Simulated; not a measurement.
```json
{"subject": "Structural relaxation of H-capped C nanocrystal (octahedron) (26 atoms)", "lattice_ang": [[13.8256, 0.0, 0.0], [0.0, 13.8256, 0.0], [0.0, 0.0, 13.8256]], "atoms": [["C", 0.4364, 0.4364, 0.4364], ["C", 0.3732, 0.5, 0.5], ["C", 0.4364, 0.5636, 0.5636], ["C", 0.5, 0.3732, 0.5], ["C", 0.5636, 0.4364, 0.5636], ["C", 0.5, 0.5, 0.3732], ["C", 0.5636, 0.5636, 0.4364], ["C", 0.5, 0.5, 0.6268], ["C", 0.5, 0.6268, 0.5], ["C", 0.6268, 0.5, 0.5], ["H", 0.3903, 0.3903, 0.3903], ["H", 0.3258, 0.4545, 0.5455], ["H", 0.3258, 0.5455, 0.4545], ["H", 0.3903, 0.6097, 0.6097], ["H", 0.5455, 0.3258, 0.4545], ["H", 0.4545, 0.3258, 0.5455], ["H", 0.6097, 0.3903, 0.6097], ["H", 0.4545, 0.5455, 0.3258], ["H", 0.5455, 0.4545, 0.3258], ["H", 0.6097, 0.6097, 0.3903], ["H", 0.4545, 0.4545, 0.6742], ["H", 0.5455, 0.5455, 0.6742], ["H", 0.4545, 0.6742, 0.4545], ["H", 0.5455, 0.6742, 0.5455], ["H", 0.6742, 0.5455, 0.5455], ["H", 0.6742, 0.4545, 0.4545]], "method": "Kohn-Sham DFT, LDA, PAW (set soft_2), plane waves", "program": "unnamed code", "settings_of_one_run": "cutoff 420 eV, 1×1×1 k-mesh, fixed occupations", "cost": "3 runs, 16 s in all on 4 threads of Arm Neoverse V2, shared host (the runs of this entry)", "notes": "The program’s warnings: xc potential rough in thin density. Between filled and empty levels lie 5.68 eV (at Γ alone); a semilocal functional tends to put such gaps too low. The name gives the shape as built, which the classical minimisation can have changed.", "results": {"energy_change_in_the_relaxation": "-6.51 meV/atom", "r_m_s_displacement": "0.026 Å", "largest_displacement": "0.033 Å", "free_energy_per_atom": "-103.1663 eV/atom", "r_m_s_force_component": "0.00332 eV/Å", "spacing_of_highest_filled_and_lowest_empty_level": "5.682 eV", "wall_time_of_the_3_dft_runs": "16 s"}}
```

[Logs are printed without paths, hosts, clocks, repeated set-up lines and the standing remarks that a program may print on its own settings, such as how far it seeks lower states.]

[Hosts, paths, dates, database ids (printed as entryN), source tags and the programs' standing remarks are cut or masked in the printed files.]
